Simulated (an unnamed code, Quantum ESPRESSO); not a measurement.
# Al(111), 3 layers, 2×2 cell, Na on a top site: simulated STM images, part 3 of 5

Wanted: constant-height and constant-current maps of Al(111), 3 layers, 2×2 cell, Na on a top site.

Quantum ESPRESSO 7.5; plane-wave DFT, PBE, GBRV ultrasoft pseudopotentials; geometry and cross-check by the unnamed code with PAW datasets.

So far. Step 2 (Relaxation with the unnamed code): The relaxation lowers the energy by 3 meV an atom. Held were the atoms numbered 1, 2, 3 and 4; the forces quoted are those on the free ones. Step 4 (Potential by pp.x): The vacuum slopes by 164 meV/Å, alike on both sides: the field of the images of an uncorrected polar slab, so these levels are no clean work functions.

## 5. Denser mesh at fixed density

An energy window needs more k-points and empty bands than the ground state, and tightly converged tails in the vacuum.

Input file nscf.in:

```
&control
  prefix = 'nscf'
  outdir = './out'
  pseudo_dir = './pseudo'
  calculation = 'nscf'
/
&system
  ibrav = 0
  nat = 13
  ntyp = 2
  ecutwfc = 40
  ecutrho = 200
  occupations = 'smearing'
  smearing = 'gaussian'
  degauss = 0.01
  nbnd = 36
/
&electrons
  conv_thr = 1e-09
  mixing_beta = 0.4
  electron_maxstep = 120
  mixing_mode = 'local-TF'
  diago_full_acc = .true.
/
ATOMIC_SPECIES
  Al  26.9815  al_pbe_v1.uspp.F.UPF
  Na  22.9898  na_pbe_v1.5.uspp.F.UPF
CELL_PARAMETERS angstrom
  5.72756492758477 0.00000000000000 0.00000000000000
  2.86378246379238 4.96021672911319 0.00000000000000
  0.00000000000000 0.00000000000000 21.67653718040000
ATOMIC_POSITIONS crystal
  Al  0.166666666667 0.166666666667 0.345996223400
  Al  0.166666666667 0.666666666667 0.345996223400
  Al  0.666666666667 0.166666666667 0.345996223400
  Al  0.666666666667 0.666666666667 0.345996223400
  Al  0.333333333333 0.333333333333 0.453926985895
  Al  0.336969879357 0.831515060322 0.452557476585
  Al  0.831515060322 0.336969879357 0.452557476585
  Al  0.831515060322 0.831515060322 0.452557476585
  Al  0.000000000000 -0.000000000000 0.553428273843
  Al  -0.000636314417 0.500318157208 0.561732295714
  Al  0.500318157208 -0.000636314417 0.561732295714
  Al  0.500318157208 0.500318157208 0.561732295714
  Na  0.000000000000 -0.000000000000 0.685564779869
K_POINTS automatic
  12 12 1 0 0 0
```

Started as:

```
> cp -r out/scf.save out/nscf.save
> cp out/scf.xml out/nscf.xml
> OMP_NUM_THREADS=1 mpirun -n 4 pw.x -nk 1 -in nscf.in > nscf.out
```

What it wrote:

```text
[banner, memory and clock lines left out]
Program PWSCF v.7.5 starts
[citation notice left out]

[...]
Message from routine setup:
[...]
bravais-lattice index     =            0
     lattice parameter (alat)  =      10.8235  a.u.
     unit-cell volume          =    4155.8243 (a.u.)^3
     number of atoms/cell      =           13
     number of atomic types    =            2
     number of electrons       =        45.00
     number of Kohn-Sham states=           36
     kinetic-energy cutoff     =      40.0000  Ry
     charge density cutoff     =     200.0000  Ry
     Exchange-correlation=  SLA  PW   PBX  PBC
                           (   1   4   3   4   0   0   0)

[...]
PseudoPot. # 1 for Al read from file:
     ./pseudo/al_pbe_v1.uspp.F.UPF
     Pseudo is Ultrasoft + core correction, Zval =  3.0
     Generated by new atomic code, or converted to UPF format
     Using radial grid of  893 points,  3 beta functions with:
                l(1) =   0
                l(2) =   1
                l(3) =   2
     Q(r) pseudized with  8 coefficients,  rinner =    0.900   0.900   0.900
                                                       0.900   0.900

     PseudoPot. # 2 for Na read from file:
     ./pseudo/na_pbe_v1.5.uspp.F.UPF
     Pseudo is Ultrasoft, Zval =  9.0
     Generated by new atomic code, or converted to UPF format
     Using radial grid of  819 points,  5 beta functions with:
                l(1) =   0
                l(2) =   0
                l(3) =   1
                l(4) =   1
                l(5) =   2
     Q(r) pseudized with  8 coefficients,  rinner =    1.250   1.250   1.250
                                                       1.250   1.250

     atomic species   valence    mass     pseudopotential
     Al                3.00    26.98150     Al( 1.00)
     Na                9.00    22.98980     Na( 1.00)

      6 Sym. Ops. (no inversion) found

[...]
number of k points=    19  Gaussian smearing, width (Ry)=  0.0100
[...]
Dense  grid:   198719 G-vectors     FFT dimensions: (  50,  50, 192)

     Smooth grid:   142041 G-vectors     FFT dimensions: (  45,  45, 180)

     The potential is recalculated from file :
     ./out/nscf.save/charge-density

     negative rho (up, down):  2.759E-04 0.000E+00
     Starting wfcs are   53 randomized atomic wfcs

     Band Structure Calculation
     Davidson diagonalization with overlap
     c_bands:  1 eigenvalues not converged
     c_bands:  1 eigenvalues not converged
     c_bands:  1 eigenvalues not converged
     c_bands:  1 eigenvalues not converged

     ethr =  2.22E-12,  avg # of iterations = 92.1

     End of band structure calculation

          k = 0.0000 0.0000 0.0000 ( 17687 PWs)   bands (ev):

   -53.0636 -24.9863 -24.9742 -24.9742  -9.7680  -8.0843  -5.4656  -3.9728
    -3.8766  -3.8766  -3.8661  -3.8661  -3.8399  -2.5212  -2.5212  -2.5120
    -2.4708  -1.9942  -1.9477  -1.9477   0.1975   0.2904   0.3026   0.3026
     0.5167   0.5368   0.5368   1.6002   3.1490   3.1764   3.1828   3.1828
     3.2118   3.2118   3.3016   4.1902

          k = 0.0000 0.0962 0.0000 ( 17695 PWs)   bands (ev):

   -53.0636 -24.9863 -24.9742 -24.9742  -9.7263  -8.0429  -5.4245  -4.8059
    -4.3330  -4.3105  -3.3815  -3.3562  -3.1858  -2.8989  -2.7487  -2.7361
    -2.4570  -1.6702  -1.6496  -1.2644  -0.4342  -0.0452  -0.0092   0.3072
     0.8975   0.9286   1.3539   1.6392   2.3386   2.7769   2.8019   3.2150
     3.6884   3.7026   4.1388   4.2303

[...]
the Fermi energy is     0.7971 ev
     (compare with:     0.7512 eV, computed in scf)

[...]
```

This step gave:

| Item | Value |
| --- | --- |
| Fermi energy | 0.7971 eV |

## 6. States from -0.5 to 0 eV

plot_num = 10 sums |ψ|² between emin and emax. In the Tersoff-Hamann picture the current is taken as proportional to this sum, best at low bias; filled states show at negative sample bias.

Input file ildos0.in:

```
&inputpp
  prefix = 'nscf'
  outdir = './out'
  filplot = 'ildos0.dat'
  plot_num = 10
  emin = 0.2971
  emax = 0.7971
/
```

Started as:

```
> OMP_NUM_THREADS=1 mpirun -n 4 pp.x -in ildos0.in > ildos0.out
```

What it wrote:

```text
[banner, memory and clock lines left out]
Program POST-PROC v.7.5 starts

          URL

     ./out/nscf.save/

     IMPORTANT: XC functional enforced from input :
     Exchange-correlation= PBE
                           (   1   4   3   4   0   0   0)
     Any further DFT definition will be discarded
     Please, verify this is what you really want

     negative rho (up, down):  2.759E-04 0.000E+00

     Calling punch_plot, plot_num =  10
     Writing data to file  ildos0.dat
     Message from routine chdens:
     namelist plot not found or invalid, exiting
```

Numbers from this step:

| Item | Value |
| --- | --- |
| corrugation, -0.5 to 0 eV, current set at 2.5 Å | 0.6955 Å |
| corrugation, -0.5 to 0 eV, current set at 3.5 Å | 0.3892 Å |
| decay constant κ of the states from -0.5 to 0 eV (the density falls as exp(−2κz)) | 0.7334 Å⁻¹ |

Window -0.5 to 0 eV. The planar mean of the window's density by height over the top atom:

| height over the top atom (Å) | planar mean of the window's density (e/Å³) |
| --- | --- |
| 1.50 | 0.00390 |
| 1.70 | 0.00327 |
| 1.90 | 0.00268 |
| 2.10 | 0.00215 |
| 2.30 | 0.00170 |
| 2.50 | 0.00132 |
| 2.70 | 0.00101 |
| 2.90 | 7.7e-4 |
| 3.10 | 5.8e-4 |
| 3.30 | 4.3e-4 |
| 3.50 | 3.2e-4 |
| 3.70 | 2.3e-4 |
| 3.90 | 1.7e-4 |
| 4.10 | 1.2e-4 |
| 4.30 | 8.9e-5 |
| 4.50 | 6.4e-5 |
| 4.70 | 4.6e-5 |
| 4.90 | 3.3e-5 |

Density over a1 and a2. Window -0.5 to 0 eV about the Fermi level; constant height, 2.5 Å over the top atom.

Ten even steps from '0' (0.93 × 1e-3 e/Å³) to '9' (2.33 × 1e-3 e/Å³):
```
9998765432110001123456789
9998765432110000112345678
8888765432210000012234567
7777765432210000001223456
6666665432210000000122345
4555554432210000000012234
3444444332210000000001223
2333333322110000000000112
2222222222110000000000011
1112222211110000000000001
0111111111100000000000000
0000000000000000000000000
0000000000000000000000000
0000000000000001111111111
1100000000000011112222211
2110000000000011222222222
2211000000000011223333333
3322100000000012233444444
4432210000000012234455555
6543221000000012234566666
7654322100000012234567777
8765432210000012234567888
9876543211000011234567899
9987654321100011234567899
9998764322100001223467899
```
Columns: a1 from 0 to 0.96; rows upwards: a2 from 0 to 0.96.

Tip height over the top atom over a1 and a2. Window -0.5 to 0 eV about the Fermi level; constant current, set by the mean density at 2.5 Å.

Ten even steps from '_' (2.18 Å) to '@' (2.87 Å):
```
@@@@@@@@%%%%##**++==--::......::--==++**##%%%%@@@@
@@@@@@@@%%%%##**++==--::........::--==++**##%%%%@@
@@@@@@@@%%%%##**++==--::..........::--==++**##%%%%
%%%%%%%%%%%%##**++==--::....____....::--==++**##%%
##%%%%%%%%####**++==--::::..______..::::--==++**##
**##########****++==--::::..________..::::--==++**
++************++++==--::::..__________..::::--==++
==++++++++++++++====--::....____________....::--==
--================----::....______________....::--
::------------------::::....________________....::
..::::::::::::::::::::........______________......
..........::::::..................................
....................................::::::........
........______________........::::::::::::::::::::
::::....________________....::::------------------
----::....______________....::----================
====--::....____________....::--====++++++++++++++
++++==--::::..__________..::::--==++++************
****++==--::::..________..::::--==++****##########
####**++==--::::..______..::::--==++**####%%%%%%%%
%%%%##**++==--::....____....::--==++**##%%%%%%%%%%
@@%%%%##**++==--::..........::--==++**##%%%%@@@@@@
@@@@%%%%##**++==--::........::--==++**##%%%%@@@@@@
@@@@@@%%%%##**++==--::......::--==++**##%%%%@@@@@@
@@@@@@@@%%##**++==--::........::--==++**##%%@@@@@@
```
Columns: a1 from 0 to 0.96; rows upwards: a2 from 0 to 0.96.

Density over a1 and a2. Window -0.5 to 0 eV about the Fermi level; constant height, 3.5 Å over the top atom.

Values in units of 1e-4 e/Å³, 12 rows by 16 columns, each cell a mean:
```
4.6 4.5 4.3 4.1 3.7 3.3 3.0 2.8 2.7 2.7 2.9 3.1 3.5 3.8 4.2 4.4
4.3 4.3 4.2 4.0 3.8 3.4 3.1 2.9 2.7 2.7 2.7 2.9 3.1 3.4 3.8 4.0
3.8 3.9 3.9 3.8 3.6 3.4 3.1 2.9 2.7 2.6 2.6 2.7 2.8 3.0 3.3 3.6
3.3 3.4 3.5 3.5 3.4 3.2 3.1 2.9 2.7 2.6 2.5 2.6 2.6 2.8 2.9 3.1
2.9 3.0 3.1 3.1 3.1 3.0 2.9 2.8 2.7 2.6 2.6 2.6 2.6 2.6 2.7 2.8
2.7 2.8 2.8 2.8 2.8 2.8 2.8 2.7 2.7 2.7 2.7 2.7 2.7 2.7 2.7 2.7
2.8 2.7 2.7 2.6 2.6 2.6 2.6 2.7 2.7 2.8 2.9 2.9 2.9 2.9 2.9 2.9
3.0 2.9 2.8 2.7 2.6 2.5 2.6 2.7 2.7 2.9 3.0 3.2 3.2 3.3 3.2 3.2
3.4 3.2 3.0 2.8 2.7 2.6 2.6 2.6 2.8 3.0 3.2 3.4 3.6 3.7 3.7 3.6
3.9 3.7 3.4 3.1 2.9 2.7 2.6 2.7 2.8 3.0 3.2 3.5 3.8 4.0 4.1 4.1
4.4 4.2 3.9 3.5 3.2 2.9 2.7 2.7 2.7 2.9 3.2 3.5 3.9 4.2 4.4 4.5
4.6 4.5 4.2 3.9 3.5 3.1 2.9 2.8 2.7 2.9 3.1 3.4 3.7 4.1 4.4 4.6
```
Columns: a1 from 0 to 0.96; rows upwards: a2 from 0 to 0.96.

Tip height over the top atom over a1 and a2. Window -0.5 to 0 eV about the Fermi level; constant current, set by the mean density at 3.5 Å.

Values in Å, 12 rows by 16 columns, each cell a mean:
```
3.71 3.71 3.69 3.65 3.59 3.53 3.47 3.42 3.39 3.40 3.43 3.49 3.55 3.61 3.67 3.70
3.68 3.68 3.67 3.64 3.60 3.54 3.49 3.43 3.39 3.37 3.39 3.43 3.49 3.55 3.60 3.64
3.61 3.62 3.63 3.61 3.58 3.54 3.49 3.43 3.39 3.36 3.36 3.38 3.42 3.47 3.53 3.57
3.52 3.54 3.56 3.55 3.54 3.51 3.47 3.43 3.39 3.35 3.34 3.35 3.37 3.40 3.45 3.48
3.44 3.46 3.48 3.48 3.47 3.46 3.44 3.41 3.39 3.36 3.35 3.35 3.35 3.37 3.39 3.42
3.40 3.40 3.41 3.41 3.41 3.41 3.40 3.39 3.39 3.38 3.38 3.38 3.38 3.38 3.39 3.39
3.41 3.39 3.38 3.37 3.36 3.36 3.37 3.38 3.39 3.41 3.43 3.44 3.44 3.44 3.43 3.42
3.47 3.44 3.40 3.37 3.35 3.34 3.35 3.37 3.40 3.44 3.46 3.49 3.51 3.52 3.51 3.49
3.55 3.51 3.46 3.42 3.38 3.35 3.35 3.37 3.40 3.45 3.49 3.54 3.57 3.59 3.59 3.58
3.63 3.60 3.54 3.49 3.43 3.39 3.36 3.37 3.40 3.45 3.51 3.56 3.61 3.64 3.66 3.65
3.69 3.66 3.62 3.56 3.50 3.44 3.40 3.38 3.40 3.44 3.50 3.56 3.62 3.66 3.69 3.70
3.72 3.70 3.67 3.62 3.56 3.49 3.44 3.40 3.39 3.42 3.47 3.54 3.60 3.65 3.70 3.72
```
Columns: a1 from 0 to 0.96; rows upwards: a2 from 0 to 0.96.

Density of the states in the window in the ca plane at fractional y = 0.999, with atoms of Al and Na within 0.2 Å of it.

Ten steps, logarithmic in the rise over the least value, from '0' (0.00 × 1e-2 Å⁻³) to '9' (6.98 × 1e-2 Å⁻³), each cell a mean:
```
34566766555666665575776535735554321100000000
34566766666666666666766543345554321100000000
34566666666666666676665555555544321100000000
34566666666666666666655555555443221100000000
34567666666666666677665555554433221000000000
34567766666666666666766554444433211000000000
34566766555666666487676554444332211000000000
34566766555666666498676554444332211000000000
34567766656666666555776554444332211000000000
34567766666666666677665555444433211000000000
34566666666666666676655555555443221100000000
34566666666666666676655555555543321100000000
34567766666666666666665554455544321100000000
34566766555666666556766543435554321100000000
34566766555566665796776537944554321100000000
```
Columns run along c (16.0 Å, from fractional 0.25 to 0.99 of the cell), rows up along a (5.7 Å). Atoms in or near the plane, at fractional coordinates: Al at (0.55, 0.00), Al at (0.56, 0.50), Na at (0.69, 0.00).

Shared out to the nearest atoms, the density of the states in the window has 87 % on Al; its largest share on one atom is 13 % (Na13), and it takes 10 of the 13 atoms to pass 80 %.

[end of part 3 of 5]

[Logs are printed without paths, hosts, clocks, repeated set-up lines and the standing remarks that a program may print on its own settings, such as how far it seeks lower states.]

[Hosts, paths, dates, database ids (printed as entryN), source tags and the programs' standing remarks are cut or masked in the printed files.]

[Maps of the electrostatic potential energy from the unnamed code leave out the sawtooth potential of an applied field or a dipole correction, so their vacuum need not be flat; planar profiles and work functions include it.]
